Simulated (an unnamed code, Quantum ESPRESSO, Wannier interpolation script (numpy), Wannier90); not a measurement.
# Is 2H MoClBr monolayer topological?

Do the filled bands of 2H MoClBr monolayer carry a topological index?

Main program and level: unnamed code; PBE with U = 1 eV on Mo, plane waves, spinors with spin–orbit coupling.

## (1) Set-up

The cell holds 3 atoms: 1 Mo, 1 Cl and 1 Br. Cell: a = 3.376 Å, b = 3.376 Å, c = 16.430 Å, α = 90.0°, β = 90.0°, γ = 120.0°. own sheet built from covalent radii, 13 A of vacuum; start for a relaxation. Vacuum lies along c.

 

## (2) Coarse relaxation

The built sheet is only a guess, so atoms and in-plane cell are relaxed first, cheaply: no spin–orbit coupling and a coarse mesh. The height of the cell is held.

input.yaml

```yaml
crystal:
  lattice:
    - [3.3761, 0.0, 0.0]
    - [-1.68805, 2.923788, 0.0]
    - [0.0, 0.0, 16.43]
  atoms:
    - { symbol: Mo, position: [0.0, 0.0, 0.50542513], spin: 2.0 }
    - { symbol: Cl, position: [0.33333333, 0.66666667, 0.60155846] }
    - { symbol: Br, position: [0.33333333, 0.66666667, 0.39301641] }
magnetization:
  spin_polarized: true
kpoints:
  mp_grid: { grid: [6, 6, 1] }
scf:
  occupations: { method: fermi_dirac, width: 0.05 }
  max_iter: 100
hamiltonian:
  xc: pbe
  hubbard: { sites: [{ species: Mo, l: d, u_eff: 1.0 }] }
relax:
  adjacent_minimum: "off"
  f_tol: 0.05
  max_steps: 40
  cell: { fix: [c, alpha, beta] }
```

On the command line:

```sh
dft run input.yaml --threads 4 --pin off --max-ram 10240MiB --backend cpu --events-out ev --progress --plain --runs-dir out
```

Numbers of over 12 decimals in the logs are rounded to 6 here.

Log:

```text
Mo: projections on atomic orbitals take those of the free atom [Ar 3d10] 4s2 4p6 4d5 5s1, of charge +0.00 (hamiltonian.pseudopotentials.projection_atoms); the dataset's partial waves leave at most 6.0e-6 of an orbital's norm unspanned inside its sphere
[...]
cell:  # Å, volume = 172.5324 Å³
    - [3.482180, 0.0, 0]
    - [-1.741090, 3.015656, 0]
    - [0, 0, 16.43]
  atoms:
    - { symbol: Mo, position: [-3.7007434016308455e-17, -2.467162295326584e-17, 0.508324] }
    - { symbol: Cl, position: [0.333333, 0.666667, 0.597268] }
    - { symbol: Br, position: [0.333333, 0.666667, 0.394408] }
[key lines of the parts left out:]
SCF converged after 9 iterations
Magnetization: 1.9999 μB (15.0000 up, 13.0000 down)
Free energy (F): -8817.898289 eV
Fermi energy:    1.385700 eV
P = ⅓ Tr σ = 0.0212 GPa (0.212 kbar)
```

Run time: 11 s. Hardware: 4 threads of Arm Neoverse V1, shared host; peak memory 0.48 GiB.

Relaxation path:

| step | energy less that of the first step (eV) | largest force component (eV/Å) | pressure (GPa) | volume (Å³) |
| --- | --- | --- | --- | --- |
| 1 | 0.0000 | 0.0975 | 0.92 | 162.18 |
| 2 | -0.0407 | 0.2897 | -0.04 | 172.81 |
| 3 | -0.0393 | 0.2833 | -0.58 | 173.23 |
| 4 | -0.0481 | 0.0997 | -0.04 | 172.75 |
| 5 | -0.0490 | 0.0117 | 0.02 | 172.53 |
| 6* | -0.0494 | 0.0116 | 0.02 | 172.53 |

Relaxation steps marked * repeat the geometry before them on a plane-wave basis chosen anew for their cell, so energy and pressure can jump there. Relaxation step 3 was tried and not accepted.

Forces are held to the 6 operations that the run works with; a distortion that breaks them can't arise in this run.

```csv
cell as run,before,after,change
a (Å),3.376,3.482,+3.1 %
b (Å),3.376,3.482,+3.1 %
```

The atoms that moved most (Å, along periodic axes as changes of fractional coordinates times the final cell, across vacuum about the mean position):

| atom | dx | dy | dz | length |
| --- | --- | --- | --- | --- |
| Cl2 | 0.000 | 0.000 | -0.070 | 0.070 |
| Mo1 | 0.000 | 0.000 | 0.048 | 0.048 |
| Br3 | 0.000 | 0.000 | 0.023 | 0.023 |

Final coordinates:

```xyz
3
Lattice="3.4822 0.0000 0.0000 -1.7411 3.0157 0.0000 0.0000 0.0000 16.4300" Properties=species:S:1:pos:R:3
Mo    0.0000    0.0000    8.3518
Cl    0.0000    2.0104    9.8131
Br    0.0000    2.0104    6.4801
```

## (3) Relaxation

A finer mesh and a tighter force limit carry the relaxation on; a new start also renews the basis for the changed cell.

input.yaml, the sections that differ from step 2:

```yaml
crystal:
  lattice:
    - [3.4821796799, 0.0, 0.0]
    - [-1.74108984, 3.0156560634, 0.0]
    - [0.0, 0.0, 16.43]
  atoms:
    - { symbol: Mo, position: [0.0, 0.0, 0.5083238346], spin: 2.0 }
    - { symbol: Cl, position: [0.3333333333, 0.6666666667, 0.5972680444] }
    - { symbol: Br, position: [0.3333333333, 0.6666666667, 0.394408121] }
kpoints:
  mp_grid: { grid: [8, 8, 1] }
relax:
  adjacent_minimum: "off"
  f_tol: 0.01
  max_steps: 60
  cell: { fix: [c, alpha, beta] }
# magnetization, scf, hamiltonian: as in step 2
```

Log:

```text
[...]
Crystal: 3 atoms, lattice volume = 172.532 Å³
Basis set: ecut = 420 eV, 3361 PW (Γ), exchange–correlation on 48×48×240 points (8 copies of the dense FFT grid, shifted against one another)
Bands: 19, of which v1, the nominal top of the filled ones, is band 14 counted from 1 (13 counted from 0)
Symmetry: 6 space group operations
[...]
--- Relaxed structure (3 steps of the walk, 3 accepted, 1 SCFs on fresh bases) ---
[...]
cell:  # Å, volume = 172.6353 Å³
    - [3.483218, 2.8876227768316183e-11, 0]
    - [-1.741609, 3.016555, 0]
    - [0, 0, 16.43]
  atoms:
    - { symbol: Mo, position: [0, -3.701783247055186e-17, 0.508427] }
    - { symbol: Cl, position: [0.333333, 0.666667, 0.597324] }
    - { symbol: Br, position: [0.333333, 0.666667, 0.394249] }
[key lines of the parts left out:]
SCF converged after 9 iterations
Magnetization: 2.0000 μB (15.0000 up, 13.0000 down)
Free energy (F): -8817.898323 eV
Fermi energy:    1.352370 eV
P = ⅓ Tr σ = -0.0051 GPa (-0.051 kbar)
```

Elapsed: 9.8 s, on 4 threads; peak memory 0.49 GiB.

Little changed from the start: no atom moved by 0.005 Å and no cell edge by 0.1 %.

The relaxations use PAW potentials, the runs below norm-conserving ones.

## (4) SCF on spinors, the unnamed code

Spin–orbit coupling can change the order of the bands, so the run uses two-component states.

Starting order: parallel moments, majority spin along (0.00, 0.00, 1.00).

input.yaml

```yaml
crystal:
  lattice:
    - [3.4832182249, 0.0, 0.0]
    - [-1.7416091125, 3.0165554697, 0.0]
    - [0.0, 0.0, 16.43]
  atoms:
    - { symbol: Mo, position: [0.0, 0.0, 0.5084269796], spin: 2.0, spin_axis: [0.0, 0.0, 1.0] }
    - { symbol: Cl, position: [0.3333333333, 0.6666666667, 0.597323825] }
    - { symbol: Br, position: [0.3333333333, 0.6666666667, 0.3942491954] }
kpoints:
  mp_grid: { grid: [7, 7, 1] }
  band_path:
    path:
      - [0.0, 0.0, 0.0]
      - [0.5, 0.0, 0.0]
      - [0.3333333333, 0.3333333333, 0.0]
      - [0.0, 0.0, 0.0]
    npoints: 15
scf:
  occupations: { method: fermi_dirac, width: 0.05 }
  n_extra_bands: 10
  max_iter: 120
hamiltonian:
  xc: pbe
  pseudopotentials: { kind: nc_fr }
  hubbard: { sites: [{ species: Mo, l: d, u_eff: 1.0 }] }
magnetization:
  noncollinear: true
  spin_orbit: true
basis:
  ecutwfc: 870.0
output:
  write_bands: true
  eigenvalues: true
checkpoint:
  write: ck
```

Log:

```text
Warning: basis.ecutwfc = 870 eV is below the records' recommended 1088.45545 eV, and the density's cutoff is lower with it unless basis.ecutrho_ratio is high enough to keep the records' density cutoff: compare with a run at a higher cutoff
[...]
Crystal: 3 atoms, lattice volume = 172.635 Å³
Basis set: ecut = 870 eV, 10129 PW (Γ)
[...]
k-point 0: bands = [... 24 lower, -0.8052, 0.5117, 0.6507, 0.6523, 1.4605, 1.4927, 2.0417, 2.0877, ... 6 higher]
  k-point 1: bands = [... 24 lower, -1.0304, 0.3803, 0.4903, 0.5609, 1.5019, 1.7034, 1.9074, 2.1362, ... 6 higher]
  k-point 2: bands = [... 24 lower, -1.3871, 0.1313, 0.4937, 0.5916, 1.7995, 1.9979, 2.1278, 2.4095, ... 6 higher]
  k-point 11: bands = [... 24 lower, -1.0279, 0.2939, 0.6860, 1.2947, 2.0014, 2.0602, 2.5647, 2.9252, ... 6 higher]
Occupation matrices written to <dir>
[key lines of the parts left out:]
SCF converged after 21 iterations
Magnetization: |M| = 1.9924 μB,  M = (+0.0000, -0.0000, +1.9924) μB
Free energy (F): -2785.813306 eV
Fermi energy:    1.371128 eV
```

It took 67 s on 4 threads; peak memory 2.2 GiB.

Read from the output:

* Fermi energy: 1.371 eV
* gap, the smaller of mesh and path: 0.129 eV
* magnetization: 1.992 μB

The run ends ferromagnetic, in the typed pattern.

The cutoff lies under the one recommended for these potentials, to save time; total energies need not be converged at it.

## (5) Topological invariants

The run restarts from the converged density, follows the filled states over planes of the zone, and reads parities where the symmetry of the state allows it.

input.yaml, the sections that differ from step 4:

```yaml
kpoints:
  mp_grid: { grid: [7, 7, 1] }
checkpoint:
  read: ck
output:
  topological_invariants: true
# crystal, scf, hamiltonian, magnetization, basis: as in step 4
```

Log:

```text
[...]
Crystal: 3 atoms, lattice volume = 172.635 Å³
Basis set: ecut = 870 eV, 10129 PW (Γ)
Bands: 38, of which v1, the nominal top of the filled ones, is band 28 counted from 1 (27 counted from 0)
Symmetry: 3 space group operations + 3 with time reversal
[...]
k-points: 12 of 49 (time reversal used)
[...]
the run has no time-reversal symmetry; each plane has a Chern number C
  bands 28 and 29 are separated throughout the plane, as estimated from the states at the SCF's k-points
  smallest direct gap kept (no minimum is searched for): 0.4404 eV, known to 9.9e-4 eV, at k = (0.6681, 0.6681, 0.0000) in reciprocal vectors
  plane       C
  k3 = 0      0
[key lines of the parts left out:]
Converged-ψ floor refinement (derivative, response, wavefunction or occupation consumer): ⟨swp⟩=9.8  Hψ=2328  notcnv=0
SCF converged after 3 iterations
Magnetization: |M| = 1.9924 μB,  M = (+0.0000, -0.0000, +1.9924) μB
Free energy (F): -2785.813306 eV
Fermi energy:    1.371199 eV
```

Elapsed: 66 s, on 4 threads; peak memory 1.9 GiB.

Planes of the zone:

```
normal   place          result
    b3  centre  Chern number 0
```

All planes carry Chern number 0, so the filled bands give no quantised Hall current.

## (6) Summary of results

```yaml
direct_gap_between_filled_and_empty_bands: open
chern_numbers_of_the_planes: 0
```

What this shows: All planes carry Chern number 0, so the filled bands give no quantised Hall current. The typed magnetic state was kept; it was not shown to be the lowest, and a real sample may order otherwise.

[Logs and program files are shortened in this print: banners, set-up blocks, solver, clock and traceback lines can be left out without a mark of their own.]

[Logs are printed without paths, hosts, clocks, repeated set-up lines and the standing remarks that a program may print on its own settings, such as how far it seeks lower states.]

[Hosts, paths, dates, database ids (printed as entryN), source tags and the programs' standing remarks are cut or masked in the printed files.]

[Where a cell is said to come from a database of computed structures, the database is the Materials Project.]

[Lattice constants of own cells that a recipe calls measured were typed without a cited source.]

[This study's Quantum ESPRESSO runs used version 7.5.]
